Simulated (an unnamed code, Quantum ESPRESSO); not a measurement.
# NaBe (Pm-3m): what goes wrong in a phonon run

What do faulty inputs do to a phonon run on NaBe (Pm-3m)?

Program: Quantum ESPRESSO 7.5. Level of theory: DFT PBE, scalar-relativistic, plane waves, GBRV ultrasoft pseudopotentials. Results are calculated unless marked as measured.

This is a report of a sequence of runs, with most program output left out.

The structure was built from a prototype and need not be the compound's stable phase.

## (1) Starting point

Symmetry: Pm-3m, No. 221, cubic system. Conventional cell: a = 3.382 Å, b = 3.382 Å, c = 3.382 Å, α = 90.00°, β = 90.00°, γ = 90.00°. Nearest to Be lie 8 Na at 2.93 Å. Nearest to Na lie 8 Be at 2.93 Å. Farther neighbours are not listed.

Coordinates:

```cif
data_structure
_symmetry_space_group_name_H-M 'Pm-3m'
_symmetry_Int_Tables_number 221
_cell_length_a 3.3817
_cell_length_b 3.3817
_cell_length_c 3.3817
_cell_angle_alpha 90.000
_cell_angle_beta 90.000
_cell_angle_gamma 90.000
_cell_volume 38.67
loop_
_atom_site_label
_atom_site_type_symbol
_atom_site_symmetry_multiplicity
_atom_site_Wyckoff_symbol
_atom_site_fract_x
_atom_site_fract_y
_atom_site_fract_z
_atom_site_occupancy
Be1 Be 1 b 0.50000 0.50000 0.50000 1
Na1 Na 1 a 0.00000 0.00000 0.00000 1
```

## (2) Self-consistent run for the response

The response is built on this ground state, so it is converged far tighter than an energy would need. Occupations are smeared.

Contents of scf.in:

```
 &control
    calculation='scf',
    prefix='x',
    outdir='./tmp',
    pseudo_dir='./pseudo',
    tprnfor=.true.,
    tstress=.true.,
 /
 &system
    ibrav=0,
    nat=2,
    ntyp=2,
    ecutwfc=45.0,
    ecutrho=270.0,
    occupations='smearing',
    smearing='mv',
    degauss=0.02,
 /
 &electrons
    conv_thr=1.0d-12,
    mixing_beta=0.7,
    electron_maxstep=100,
 /
ATOMIC_SPECIES
 Be      9.0122  Be.upf
 Na     22.9898  Na.upf
CELL_PARAMETERS angstrom
     3.381661975    0.000000000    0.000000000
     0.000000000    3.381661975    0.000000000
     0.000000000    0.000000000    3.381661975
ATOMIC_POSITIONS crystal
 Be     0.500000000   0.500000000   0.500000000
 Na     0.000000000   0.000000000   0.000000000
K_POINTS automatic
 12 12 12 0 0 0
```

Started as:

```sh
> OMP_NUM_THREADS=1 mpirun -n 4 pw.x -nk 4 -in scf.in > scf.out
```

It took 6.5 s on 4 MPI ranks of AMD EPYC 7R43, shared host; 25 s of CPU time.

This step gave:

```
volume per atom   : 19.34 Å³
pressure          : 0.085 GPa
gap on the k-mesh : 0 eV
```

The cell stands at 0.085 GPa, close enough for phonons.

## (3) Linear response at Γ

At q = 0 one unit cell holds all displacements; symmetry groups them into irreducible representations that are solved one by one. With smeared occupations no response to a homogeneous field can be asked.

Contents of ph.in:

```
phonons
 &inputph
    prefix='x',
    outdir='./tmp',
    fildyn='g.dyn',
    tr2_ph=1.0d-18,
    alpha_mix(1)=0.4,
    nmix_ph=8,
 /
0.000000000 0.000000000 0.000000000
```

Started as:

```sh
> OMP_NUM_THREADS=1 mpirun -n 4 ph.x -nk 4 -in ph.in > ph.out
```

Wall time 53 s (4 MPI ranks).

Numbers from this step:

```
largest acoustic frequency at the zone centre before the sum rule : 27.86 cm⁻¹
highest optical zone-centre mode (no LO-TO term)                  : 299.8 cm⁻¹
lowest optical zone-centre mode                                   : 299.8 cm⁻¹
```

The acoustic modes at Γ come out as far as 27.9 cm⁻¹ from zero, where they should vanish, a sizeable error of basis and grid.

## (4) Self-consistent run for the response: a misspelt card

A fault is put into the input on purpose.

scf.in, as its differences from that of step 2:

```diff
@@ -19,5 +19,5 @@
  &electrons
-    conv_thr=1.0d-12,
+    conv_thr=1.0d-10,
     mixing_beta=0.7,
-    electron_maxstep=100,
+    electron_maxstep=60,
  /
@@ -30,3 +30,3 @@
      0.000000000    0.000000000    3.381661975
-ATOMIC_POSITIONS crystal
+ATOMIC_POSITION crystal
  Be     0.500000000   0.500000000   0.500000000
```

Started as:

```sh
> OMP_NUM_THREADS=1 mpirun -n 4 pw.x -nk 4 -in scf.in > scf.out
```

The job ended after 0.93 s (4 MPI ranks).

The program refused the input: “Error in routine pos_iosys (1): atomic position info missing”.

The fault: a misspelt card.

Card names are matched letter by letter.

## (5) Self-consistent run for the response: a smearing far too narrow for the mesh

scf.in, as its differences from that of step 4:

```diff
@@ -16,3 +16,3 @@
     smearing='mv',
-    degauss=0.02,
+    degauss=5.0d-04,
  /
@@ -30,3 +30,3 @@
      0.000000000    0.000000000    3.381661975
-ATOMIC_POSITION crystal
+ATOMIC_POSITIONS crystal
  Be     0.500000000   0.500000000   0.500000000
```

It took 5.4 s on 4 MPI ranks; 20 s of CPU time.

The run ended normally, but on settings that are not sound.

The fault: a smearing far too narrow for the mesh; the pressure is 0.078 GPa against 0.085 GPa in the sound run.

With so few points the Fermi surface is sampled by chance; width and mesh have to be chosen together.

## (6) Linear response at Γ: a smearing far too narrow for the mesh

The response is run on the faulty ground state of the step before.

It starts from a fresh copy of the ground state of step 5.

Contents of ph.in:

```
phonons
 &inputph
    prefix='x',
    outdir='./tmp',
    fildyn='b.dyn',
    tr2_ph=1.0d-18,
    alpha_mix(1)=0.4,
    nmix_ph=8,
    niter_ph=50,
 /
0.000000000 0.000000000 0.000000000
```

Started as:

```sh
> OMP_NUM_THREADS=1 mpirun -n 4 ph.x -nk 4 -in ph.in > ph.out
```

The job ended after 51 s (4 MPI ranks; 3.3 min of CPU time).

The run ended normally, but on settings that are not sound.

The fault: a smearing far too narrow for the mesh; here no optical mode moves by more than 0.2 cm⁻¹.

## (7) Summary of results

* A misspelt card (pw.x): refused: Error in routine pos_iosys (1): atomic position info missing
* A smearing far too narrow for the mesh (pw.x): ran to the end; the pressure is 0.078 GPa against 0.085 GPa in the sound run
* A smearing far too narrow for the mesh (ph.x): ran to the end; here no optical mode moves by more than 0.2 cm⁻¹

**Reading.** An error message ends the chain for a misspelt card. For this crystal a smearing far too narrow for the mesh did no harm to the frequencies.

[Host names and launcher messages were left out of these logs when they were recorded.]

[Logs are printed without paths, hosts, clocks, repeated set-up lines and the standing remarks that a program may print on its own settings, such as how far it seeks lower states.]

[Hosts, paths, dates, database ids (printed as entryN), source tags and the programs' standing remarks are cut or masked in the printed files.]
